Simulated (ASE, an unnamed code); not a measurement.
# Convergence of a linear-scaling basis for twisted fluorographene monolayer on bilayer, 38.21° (84 atoms)

Aim: test how closely localised support functions follow the reference on twisted fluorographene monolayer on bilayer, 38.21° (84 atoms), and at what cost. A setting counts as converged where the r.m.s. difference of forces stays under 1 % of the r.m.s. force.

Calculated with the unnamed code; Kohn-Sham DFT, PBE+D3(BJ), PAW (set soft_2), plane waves.

## (1) Starting point

The cell holds 84 atoms: 42 C and 42 F. Cell: a = 6.879 Å, b = 6.879 Å, c = 31.440 Å, α = 90.0°, β = 90.0°, γ = 120.0°. It derives from CF (fluorographene). Fluorographene (a = 2.6 Å) under fluorographene (a = 2.6 Å), monolayer on bilayer, commensurate cell of 7 unit cells a layer, twist 38.21 deg; facing planes 2.85, 2.87 Å apart; 16 Å of vacuum; layers as built, displaced by a Gaussian of 0.01 Å. Regions: layer 1, 28 atoms (14 C and 14 F); layer 2, 28 atoms (14 C and 14 F); layer 3, 28 atoms (14 C and 14 F). Vacuum lies along c.

Limits known from the start: The cell is under 6 Å thick along two periodic directions, so every atom has periodic images of itself close by, which move with it and show among its neighbours and in g(r). Beside vacuum, support functions can miss their usual error bounds without a warning.

## (2) Plane-wave single point

The first run fixes the reference, at a cutoff of 420 eV.

Input file input.yaml:

```yaml
crystal:
  lattice:
    - [6.879, 0.0, 0.0]
    - [-3.4395, 5.95739, 0.0]
    - [0.0, 0.0, 31.44]
  atoms:
    - { symbol: C, position: [0.19212, 0.23823, 0.31377] }
    - { symbol: C, position: [0.23548, 0.04332, 0.29796] }
    - { symbol: F, position: [0.19169, 0.23697, 0.35747] }
    - { symbol: F, position: [0.23814, 0.04544, 0.25493] }
    - { symbol: C, position: [0.33236, 0.66585, 0.31464] }
    - { symbol: C, position: [0.37879, 0.47617, 0.29793] }
    - { symbol: F, position: [0.33205, 0.66676, 0.35743] }
    - { symbol: F, position: [0.38129, 0.4766, 0.25508] }
    - { symbol: C, position: [0.47496, 0.0939, 0.31377] }
    - { symbol: C, position: [0.52276, 0.90297, 0.29855] }
    - { symbol: F, position: [0.47632, 0.09437, 0.35698] }
    - { symbol: F, position: [0.52076, 0.90321, 0.25422] }
    - { symbol: C, position: [0.6194, 0.52442, 0.31343] }
    - { symbol: C, position: [0.66494, 0.33323, 0.2985] }
    - { symbol: F, position: [0.62106, 0.52626, 0.35757] }
    - { symbol: F, position: [0.66548, 0.33506, 0.25446] }
    - { symbol: C, position: [0.76167, 0.9517, 0.31383] }
    - { symbol: C, position: [0.80651, 0.76041, 0.29824] }
    - { symbol: F, position: [0.76133, 0.95052, 0.35775] }
    - { symbol: F, position: [0.80839, 0.76227, 0.25437] }
    - { symbol: C, position: [0.90181, 0.37922, 0.31351] }
    - { symbol: C, position: [0.95076, 0.19114, 0.2985] }
    - { symbol: F, position: [0.90636, 0.3841, 0.35786] }
    - { symbol: F, position: [0.95235, 0.19089, 0.25507] }
    - { symbol: C, position: [0.04703, 0.81003, 0.31343] }
    - { symbol: C, position: [0.09674, 0.61821, 0.29839] }
    - { symbol: F, position: [0.04844, 0.8093, 0.358] }
    - { symbol: F, position: [0.09444, 0.61843, 0.25462] }
    - { symbol: C, position: [0.38165, 0.47786, 0.50706] }
    - { symbol: C, position: [0.42718, 0.28579, 0.49157] }
    - { symbol: F, position: [0.38324, 0.47849, 0.55088] }
    - { symbol: F, position: [0.42911, 0.28474, 0.44822] }
    - { symbol: C, position: [0.52417, 0.90655, 0.50728] }
    - { symbol: C, position: [0.57134, 0.71603, 0.49139] }
    - { symbol: F, position: [0.52206, 0.90277, 0.55142] }
    - { symbol: F, position: [0.57235, 0.71336, 0.44802] }
    - { symbol: C, position: [0.66915, 0.33305, 0.50668] }
    - { symbol: C, position: [0.71474, 0.14191, 0.49264] }
    - { symbol: F, position: [0.66708, 0.33354, 0.55138] }
    - { symbol: F, position: [0.71298, 0.13925, 0.44861] }
    - { symbol: C, position: [0.81188, 0.76555, 0.50769] }
    - { symbol: C, position: [0.85579, 0.57178, 0.49235] }
    - { symbol: F, position: [0.80987, 0.76228, 0.55144] }
    - { symbol: F, position: [0.85759, 0.57071, 0.44802] }
    - { symbol: C, position: [0.9519, 0.18927, 0.50752] }
    - { symbol: C, position: [0.99829, 0.99766, 0.49214] }
    - { symbol: F, position: [0.94836, 0.19145, 0.5513] }
    - { symbol: F, position: [0.00205, 0.00167, 0.44776] }
    - { symbol: C, position: [0.0945, 0.619, 0.507] }
    - { symbol: C, position: [0.14709, 0.43172, 0.49211] }
    - { symbol: F, position: [0.09473, 0.61751, 0.55106] }
    - { symbol: F, position: [0.14301, 0.42561, 0.44866] }
    - { symbol: C, position: [0.23885, 0.04791, 0.50776] }
    - { symbol: C, position: [0.28895, 0.85991, 0.49213] }
    - { symbol: F, position: [0.23742, 0.04745, 0.55171] }
    - { symbol: F, position: [0.28464, 0.85747, 0.44788] }
    - { symbol: C, position: [0.61776, 0.09702, 0.70196] }
    - { symbol: C, position: [0.66541, 0.33496, 0.68526] }
    - { symbol: F, position: [0.62115, 0.0951, 0.74506] }
    - { symbol: F, position: [0.66714, 0.33403, 0.64216] }
    - { symbol: C, position: [0.4757, 0.38254, 0.70221] }
    - { symbol: C, position: [0.52319, 0.61798, 0.68686] }
    - { symbol: F, position: [0.47408, 0.38128, 0.74542] }
    - { symbol: F, position: [0.52079, 0.618, 0.64211] }
    - { symbol: C, position: [0.1921, 0.95447, 0.70194] }
    - { symbol: C, position: [0.23459, 0.18927, 0.68606] }
    - { symbol: F, position: [0.19002, 0.95026, 0.74583] }
    - { symbol: F, position: [0.2366, 0.19069, 0.64233] }
    - { symbol: C, position: [0.33454, 0.66741, 0.7017] }
    - { symbol: C, position: [0.38137, 0.9062, 0.6861] }
    - { symbol: F, position: [0.33097, 0.66778, 0.74555] }
    - { symbol: F, position: [0.37999, 0.90334, 0.64218] }
    - { symbol: C, position: [0.04752, 0.24033, 0.70166] }
    - { symbol: C, position: [0.09418, 0.47245, 0.68678] }
    - { symbol: F, position: [0.04796, 0.23852, 0.74544] }
    - { symbol: F, position: [0.09656, 0.47318, 0.64235] }
    - { symbol: C, position: [0.75816, 0.80991, 0.702] }
    - { symbol: C, position: [0.80871, 0.0489, 0.68613] }
    - { symbol: F, position: [0.76014, 0.80642, 0.74563] }
    - { symbol: F, position: [0.81027, 0.0482, 0.64272] }
    - { symbol: C, position: [0.90037, 0.52137, 0.70146] }
    - { symbol: C, position: [0.95111, 0.76058, 0.68622] }
    - { symbol: F, position: [0.90373, 0.52617, 0.74594] }
    - { symbol: F, position: [0.94925, 0.76041, 0.64255] }
kpoints:
  mp_grid: { grid: [2, 2, 1] }
hamiltonian:
  xc: pbe
  dispersion: d3bj
scf:
  occupations: { method: fixed }
output:
  forces: true
  populations: true
  dos:
    method: { smearing: { sigma: 0.08 } }
    de: 0.1
    projected:
      site_lists:
        C: [C]
        F: [F]
        layer_1: [0, 1, 2, 3, 4, 5, 6, 7, 8, 9, 10, 11, 12, 13, 14, 15, 16, 17, 18, 19, 20, 21, 22, 23, 24, 25, 26, 27]
        layer_2: [28, 29, 30, 31, 32, 33, 34, 35, 36, 37, 38, 39, 40, 41, 42, 43, 44, 45, 46, 47, 48, 49, 50, 51, 52, 53, 54, 55]
        layer_3: [56, 57, 58, 59, 60, 61, 62, 63, 64, 65, 66, 67, 68, 69, 70, 71, 72, 73, 74, 75, 76, 77, 78, 79, 80, 81, 82, 83]
  eigenvalues: true
  write_density: true
  write_potential: true
  volumetric_format: npy
```

The run is started by

```bash
$ dft run input.yaml --threads 8 --pin off --max-ram 15872MiB --backend cpu --events-out ev --progress --plain --runs-dir out
```

Numbers of over 12 decimals in the logs are rounded to 6 here.

Output:

```text
Engine: dft, x86_64-unknown-linux-gnu
Pseudopotentials: kind: paw
Pseudopotential: C, paw, valence charge 4, recommended cutoff 420 eV (normal), C.paw
Pseudopotential: F, paw, valence charge 7, recommended cutoff 420 eV (normal), F.paw
Functional definition: PBE
  parameter kappa = 0.804
  parameter beta = 0.066725
  exchange = pbe_x(kappa = kappa, mu = beta*pi^2/3)
  correlation = pbe_c(beta = beta)
Crystal: 84 atoms, lattice volume = 1288.439 Å³
Basis set: ecut = 420 eV, 25245 PW (Γ), exchange–correlation on 96×96×432 points (8 copies of the dense FFT grid, shifted against one another)
Bands: 315, of which v1, the nominal top of the filled ones, is band 231 counted from 1 (230 counted from 0)
Symmetry: 1 space group operations
Space group: P1 (ITA 1), of the structure as read, at distance tolerance 1.1e-4 Å
k-points: 4
Non-local potential: C, projectors of the file, l = 0: 2, l = 1: 2, l = 2: 1
Non-local potential: F, projectors of the file, l = 0: 2, l = 1: 2, l = 2: 1
PAW form: soft (Blöchl's): semilocal exchange-correlation on the pseudo side does not see the compensation charge
PAW one-centre angular grid: C, 110 points (default); XC on 64 Gauss nodes
PAW one-centre angular grid: F, 110 points (default); XC on 64 Gauss nodes
Initial density: superposition of atomic densities (neutral atoms: chi_scale 0, normalization atom), corrected by the library's trained network
Initial wavefunctions: pseudopotential atomic-orbital guess
Functional: x = pbe(κ = 0.804, μ = 0.219515), c = pbe(β = 0.066725)
SCF iter   1: F=—  HF=-44449.080975 eV  |F-HF|=—  |Δ(HF+E_count)|=         —  Δρ=7.06e-3  dr2=2.74e-1  ethr=1.77e-3  ⟨swp⟩=6.0  Hψ=5250  notcnv=0  defer=327
preconditioner: auto → Resta (q_TF=auto, 2.300 Å⁻¹)  ε∞=2.5  [insulator: Δε(μ)=2.948 eV  Ē_g=18.224 eV  n_scr=280 (ndim 8)  ℏωp=22.2 eV  f_vac=0.474  ε∞_Penn≈2.5  vacuum switching on, ρ_ref=2.4e-2 e/Å³]
SCF iter   2: F=—  HF=-44449.030807 eV  |F-HF|=—  |Δ(HF+E_count)|=   5.02e-2  Δρ=3.20e-3  dr2=6.50e-2  ethr=5.93e-5  ⟨swp⟩=2.0  Hψ=2141  notcnv=0  defer=328
SCF iter   3: F=—  HF=-44449.028966 eV  |F-HF|=—  |Δ(HF+E_count)|=   1.84e-3  Δρ=1.09e-3  dr2=1.42e-2  ethr=1.41e-5  ⟨swp⟩=2.2  Hψ=1853  notcnv=0  defer=328
SCF iter   4: F=—  HF=-44449.026832 eV  |F-HF|=—  |Δ(HF+E_count)|=   2.13e-3  Δρ=2.94e-4  dr2=6.90e-4  ethr=3.06e-6  ⟨swp⟩=2.0  Hψ=1848  notcnv=0  defer=328
SCF iter   5: F=—  HF=-44449.027013 eV  |F-HF|=—  |Δ(HF+E_count)|=   1.82e-4  Δρ=1.38e-4  dr2=1.49e-4  ethr=1.49e-7  ⟨swp⟩=2.0  Hψ=1872  notcnv=0  defer=328
SCF iter   6: F=—  HF=-44449.026988 eV  |F-HF|=—  |Δ(HF+E_count)|=   2.57e-5  Δρ=2.45e-5  dr2=6.13e-6  ethr=3.23e-8  ⟨swp⟩=2.0  Hψ=1870  notcnv=0  defer=315
SCF iter   7: F=—  HF=-44449.026379 eV  |F-HF|=—  |Δ(HF+E_count)|=   6.09e-4  Δρ=8.60e-6  dr2=5.11e-7  ethr=1.33e-9  ⟨swp⟩=2.8  Hψ=1959  notcnv=0  defer=315
SCF iter   8: F=-44449.026380 eV  HF=-44449.026380 eV  |F-HF|=2.39e-9  |Δ(HF+E_count)|=   1.61e-6  Δρ=2.68e-6  dr2=5.73e-8  ethr=2.16e-11  ⟨swp⟩=29.8  Hψ=13976  notcnv=0
SCF 1 converged in 8 iterations: F = -44449.026380 eV  dr2 = 5.73e-8
  greatest PAW one-centre occupation: 0.934 electrons in one spin orbital (limit 2), on the F atom at site 6 (counted from 0), in its partial waves of l = 0
WARN: The output density's exchange-correlation potential varies sharply where the density is thin. Do not read a vacuum level from v_tot or v_xc, or from such a field of the output density. On a cell that repeats whose density bears no net charge and no dipole along the vacuum's axis use v_es (v_loc + v_h of the components); [...]
SCF converged after 8 iterations
Free energy (F): -44449.026380 eV
Harris-Foulkes:  -44449.026380 eV  (|F-HF|=2.39e-9)
Internal energy: -44449.026380 eV  (E = F + TS)
E sigma→0 (E₀):  -44449.026380 eV
Fermi energy:    -0.705208 eV
--- Per-component energies (eV) ---
  E_band       = -4814.788780
  E_kinetic    = 12414.361458
  E_local      = -493350.321362  (includes V_loc(G=0)·N_el)
  E_nonlocal   = 4188.555227
  E_hartree    = 240859.510377
  E_xc         = -5334.663641
  E_vxc        = -6753.836737  (∫ρ·V_xc dr)
  E_paw        = -12571.727732  (= ΣΔE_a)
  E_vpaw       = -3032.686481  (= ΣTr[D̂ρ^β])
  E_aug_tail   = 0.086724  (compensation charges beyond the density's cutoff)
  E_ewald      = 209352.045864
  E_disp       = -6.873296  (pairwise vdW)
  E_smearing   = -0.000000  (= −TS)
  E_closure    = 0.000000  (closes the sum)
  Σ components = -44449.026380   (vs F -44449.026380, Δ=0.00e0)
--- Forces (eV/Å), atoms counted from 1 ---
  atom   1  C     -0.59111114    -0.26918236     0.23203474
  atom   2  C      0.05069131     0.82303434     0.46787709
  atom   3  F      0.05785865     0.09254422    -0.09401710
  atom   4  F     -0.08235447    -0.02962391    -0.67534476
  atom   5  C      0.03632009     0.02171032    -0.98971359
  atom   6  C      0.65763154    -0.12482110     0.88273520
  atom   7  F      0.07888062    -0.07057979     0.73452987
  atom   8  F     -0.18997602     0.02224557    -0.77393346
  atom   9  C      0.03144811    -0.09507785    -0.15333808
  atom  10  C     -0.07106635     0.27673174    -0.63714066
  atom  11  F     -0.03107346     0.02795594     0.50461680
  atom  12  F      0.10841732    -0.05530501     0.65925503
  atom  13  C     -0.35521613    -0.19338225     0.76085631
  atom  14  C      0.05810490    -0.05469822    -0.61352768
[...]
atom  83  F     -0.12708907    -0.28107748    -0.78947714
  atom  84  F      0.09961433     0.04502635     0.05960494
  max |Σ_I F_I| component: 3.17e-4 eV/Å
--- Band table (eV) ---
  k-point 0: bands = ["-26.4071", "-26.3224", "-26.2779", "-25.9617", [... 299 levels ...], "10.4627", "10.5499", "10.5592", "10.5755", "10.5869", "10.6295", "10.6540", "10.6646", "10.6808", "10.6971", "10.7081", "10.7410"]
[...]
--- Löwdin populations: 84 sites ---
  site symbol       q [e]
     0      C      3.7137
     1      C      3.7034
     2      F      7.2173
[...]
83      F      7.2169
  spilling = 0.006757 (of n_electrons = 462.000000)
```

The job ended after 11 s (8 threads of AMD EPYC 9R45, shared host; peak memory 6.8 GiB; 82 s of CPU time).

The program notes that the exchange-correlation potential is rough where the density is thin.

Read from the output:

| Quantity | Value |
| --- | --- |
| free energy | -44449.0264 eV |
| free energy per atom | -529.1551 eV/atom |
| SCF cycles | 8 |
| r.m.s. force component | 0.4154 eV/Å |
| longest force | 1.688 eV/Å |
| Fermi energy | -0.7052 eV |
| gap (highest filled to lowest empty level) | 2.885 eV |
| potential in mid-vacuum, over the Fermi level | 7.627 eV |
| potential 4.5 Å over the upper face | 7.637 eV |
| potential 4.5 Å under the lower face | 7.615 eV |
| spilling of the projection | 0.006757 |

Length of the force by element:

| element | coordination | atoms | mean length of the force (eV/Å) | spread | least | most |
| --- | --- | --- | --- | --- | --- | --- |
| C | all | 42 | 0.835 | 0.325 | 0.183 | 1.69 |
| F | all | 42 | 0.419 | 0.239 | 0.0316 | 0.967 |

Löwdin charges by element (they lack the spilled electrons, 0.037 e an atom on average):

```
element  coordination  atoms  mean charge (e)  spread   least    most
      C           all     42            0.292   0.003   0.285   0.297
      F           all     42           -0.218  0.0074  -0.232  -0.200
```

By region:

| region | atoms | mean length of the force (eV/Å) |
| --- | --- | --- |
| layer 1 | 28 | 0.631 |
| layer 2 | 28 | 0.64 |
| layer 3 | 28 | 0.609 |

States in the cell by windows of 1 eV, zero at the Fermi level; the larger projections on atomic orbitals stand beside the total:

```
from (eV)  to (eV)  total   F p  layer 3  layer 2  layer 1   C p
      -10       -9   18.8   6.9      6.4      6.0      6.2   7.2
       -9       -8   28.8  14.1      9.2      9.0     10.2  10.9
       -8       -7   37.3  21.8     12.6     12.1     12.3  12.8
       -7       -6   48.1  26.5     15.7     16.6     15.6  19.8
       -6       -5   17.0   8.3      5.7      5.5      5.7   8.4
       -5       -4   44.2  38.2     14.7     14.3     14.9   4.1
       -4       -3   73.3  66.4     24.5     24.8     23.4   4.4
       -3       -2   11.9   9.4      3.6      4.2      4.1   2.2
       -2       -1   29.2  19.8      9.9      9.6      9.5   8.5
       -1        0   11.4   5.9      3.8      3.6      3.8   5.4
        0        1    0.1   0.0      0.1      0.0      0.0   0.1
        1        2    0.0   0.0      0.0      0.0      0.0   0.0
        2        3    0.6   0.1      0.1      0.3      0.2   0.4
        3        4    0.9   0.2      0.4      0.2      0.3   0.6
        4        5    9.0   2.2      2.9      2.9      2.9   5.7
```

The curve was stored every 0.10 eV, coarse against its broadening of 0.08 eV, so these counts are rough.

With fixed occupations the program's Fermi level is the highest filled level; weight inside the gap is the broadening of levels at its edges.

Between -26 and -10 eV lie 142 more states.

The levels nearest the highest filled one (over half full), pooled over k-points and spins:

```
level less the highest filled one (eV)  occupation
                                -0.174           2
                                -0.147           2
                                -0.145           2
                                -0.121           2
                               -0.0701           2
                                     0           2
                                  2.88           0
                                  3.10           0
                                  3.24           0
                                  4.17           0
                                  4.18           0
                                  4.19           0
```

Planar average of the electrostatic potential energy along the normal, with the Fermi level as zero, after a running mean with a triangular window 4 Å wide at its base:

```
height (Å)  potential energy (eV)
       0.0                   7.63
       0.9                   7.62
       1.7                   7.62
       2.6                   7.62
       3.6                   7.62
       4.5                   7.61
       5.4                   7.58
       6.3                   6.73
       7.1                   3.92
       8.0                  -1.65
       8.9                  -7.21
       9.9                  -9.18
      10.8                  -4.80
      11.6                   1.23
      12.5                   4.19
      13.4                   2.85
      14.3                  -2.85
      15.1                  -8.06
      16.2                  -8.59
      17.0                  -3.66
      17.9                   2.28
      18.8                   4.31
      19.6                   2.14
      20.5                  -3.80
      21.4                  -8.63
      22.4                  -7.90
      23.3                  -2.66
      24.2                   3.22
      25.0                   6.40
      25.9                   7.59
      26.8                   7.64
      27.7                   7.64
      28.7                   7.63
      29.5                   7.63
      30.4                   7.63
      31.3                   7.63
```

Electrostatic potential energy in the ca plane at fractional y = 0.043, with atoms of C and F within 0.2 Å of it. With pseudopotentials it is smooth inside the atoms' cores, unlike the true potential.

Values in eV, 10 rows by 16 columns, each cell a mean:
```
  6   4  -2  -1   4   7   5 -11 -14  -9   3   6   7   0  -3  -3
  6   3  -7 -16 -12   5   7   5   0  -2   3   6   5 -37 -34 -25
  7   4  -3  -9  -4   6   6  -3  -7  -3   4   7   6 -20 -21 -18
  6   3  -3  -1   5   7   6 -10 -12  -8   3   6   7   5  -3 -32
  6   3  -7 -15 -11   5   7   5  -1  -3   3   6   7   5  -3 -27
  7   4 -14 -34 -34   1   7   5   1   0   4   7   7   4  -2  -3
  4 -10 -16  -9   0   6   7   5  -3 -15  -9   3   7   5   0  -5
 -5 -42 -42 -15   5   7   7   5 -12 -43 -40  -9   7   5  -2 -23
  5  -9 -14  -3   5   7   6  -2  -8 -17  -9   3   7   4  -2  -6
  7   5   1   1   5   7   1 -37 -33 -17   4   7   7   5   2   1
```
Columns run along c (16.0 Å, from fractional 0.22 to 0.72 of the cell; values clipped at the 3rd and 97th percentile), rows up along a (6.9 Å). Atoms in or near the plane, at fractional coordinates: C at (0.30, 0.24), F at (0.25, 0.24), C at (0.51, 0.24), F at (0.55, 0.24), C at (0.69, 0.81), F at (0.64, 0.81).

Valence density in the ca plane at fractional y = 0.043, with atoms of C and F within 0.2 Å of it. It is the smooth field of the valence electrons, not physical close to the nuclei.

Ten steps, logarithmic in the rise over the least value, from '0' (0 e/Å³) to '9' (11 e/Å³), each cell a mean:
```
00122122221111000036764555321210000012112221
00233234432333100013332344322321000256434442
00222235544465300001111233222321001489755553
00111134544565310001221233211110001589865653
00011123433454200013443343211100001367645553
00121123321222100025654455321210000133324554
01233223321111000024553455423321000001113555
01233234432333100012332344323321000011123565
00122235554676310001111233212210000122224554
00011135655797410000111122111100000133323443
00111135554676310001111222211110000123223332
01344345543343200001111244334442000011112332
03687555542111000000111355557874100011113444
03799656531000000000001356568984100112223554
03687555531110000001111356557874100123224554
01344334421111000023443455434431000122223443
00111112211111000137875555311110000011112221
00011011111010000148985565311100000000001111
```
Columns run along c (16.0 Å, from fractional 0.22 to 0.72 of the cell), rows up along a (6.9 Å). Atoms in or near the plane, at fractional coordinates: C at (0.30, 0.24), F at (0.25, 0.24), C at (0.51, 0.24), F at (0.55, 0.24), C at (0.69, 0.81), F at (0.64, 0.81).

Mean Löwdin charges: C +0.29, F -0.22 e (they miss 0.68 % of the electrons, so they add up to more than the cell's charge). Charges this small depend on the projection, at times even in sign. The potential stands 7.64 eV above the highest filled level over the upper face and 7.62 eV under the lower one, a reading of the ionisation potential at this level on the run's k-points, but a rough one: there is no dipole correction, and the values are taken inside the vacuum, not at the faces.

(Part 1 of 2 ends here.)

[Logs are printed without paths, hosts, clocks, repeated set-up lines and the standing remarks that a program may print on its own settings, such as how far it seeks lower states.]

[Hosts, paths, dates, database ids (printed as entryN), source tags and the programs' standing remarks are cut or masked in the printed files.]
